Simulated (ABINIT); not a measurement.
Records of electronic-structure calculations.

**CsCdH3 (Pm-3m): zone-centre phonons**

It takes space group Pm-3m (No. 221, cubic). The conventional cell has a = 4.331 Å, b = 4.331 Å, c = 4.331 Å, α = 90.00°, β = 90.00°, γ = 90.00°. Cs has 12 H at 3.06 Å nearest. Nearest to Cd lie 6 H at 2.17 Å. Nearest to H lie 2 Cd at 2.17 Å and 4 Cs at 3.06 Å and 8 H at 3.06 Å. Farther neighbours are not listed.

- method: DFT PBE, scalar-relativistic, plane waves, SPMS norm-conserving pseudopotentials
- program: ABINIT 10.8.3
- settings of one run: cutoff 38 Ha, 6×6×6 k-mesh, ecutsm 3 Ha, nonlocal form spherical harmonics, fermi-dirac occupations, smearing width 0.01 Ha, q point (0, 0, 0), tolvrs 1.00e-10
- notes: The structure was built from a prototype and need not be the compound’s stable phase. Spin-orbit coupling is left out, which can matter for the heavy elements here. In a metal the frequencies hang on the k mesh and the smearing, most of all near Kohn anomalies.
- space group after relaxation: Pm-3m
- volume per atom: 16.3 Å³
- highest optical zone-centre mode (no LO-TO term): 832.5 cm⁻¹
- lowest optical zone-centre mode: 61.6 cm⁻¹
- imaginary optical modes at the zone centre (no q mesh in this session): none

At the PBE level the optical modes of CsCdH3 (Pm-3m) at the zone centre run from 62 to 832 cm⁻¹. These are harmonic frequencies: anharmonic shifts and widths and the lattice's thermal expansion are left out.

Wall times in the study that this comes from, which may hold more runs than are used here (ABINIT, PBE, CsCdH3, 5 atoms), on shared hosts:

| run | k-mesh | cutoff | hardware | runs | wall time |
| --- | --- | --- | --- | --- | --- |
| single point | 4×4×4 | 38 Ha | 4 MPI ranks of Arm Neoverse V1 | 1 | 16 s |
| relax cell and atoms | 4×4×4 | 30.4 Ha | 4 MPI ranks of Arm Neoverse V1 | 1 | 95 s |
| relax cell and atoms | 6×6×6 | 38 Ha | 4 MPI ranks of Arm Neoverse V1 | 1 | 1.8 min |
| single point | 6×6×6 | 38 Ha | 4 MPI ranks of Arm Neoverse V1 | 1 | 34 s |
| zone-centre linear response | 6×6×6 | 38 Ha | 4 MPI ranks of Arm Neoverse V1 | 1 | 4 min |
| zone-centre analysis | 6×6×6 | 38 Ha | 1 thread of Arm Neoverse V1 | 2 | 0.5 to 0.51 s each |

Each time is that of one step. Some steps read the files of earlier runs, which need not all be listed here.

[Hosts, paths, dates, database ids (printed as entryN), source tags and the programs' standing remarks are cut or masked in the printed files.]
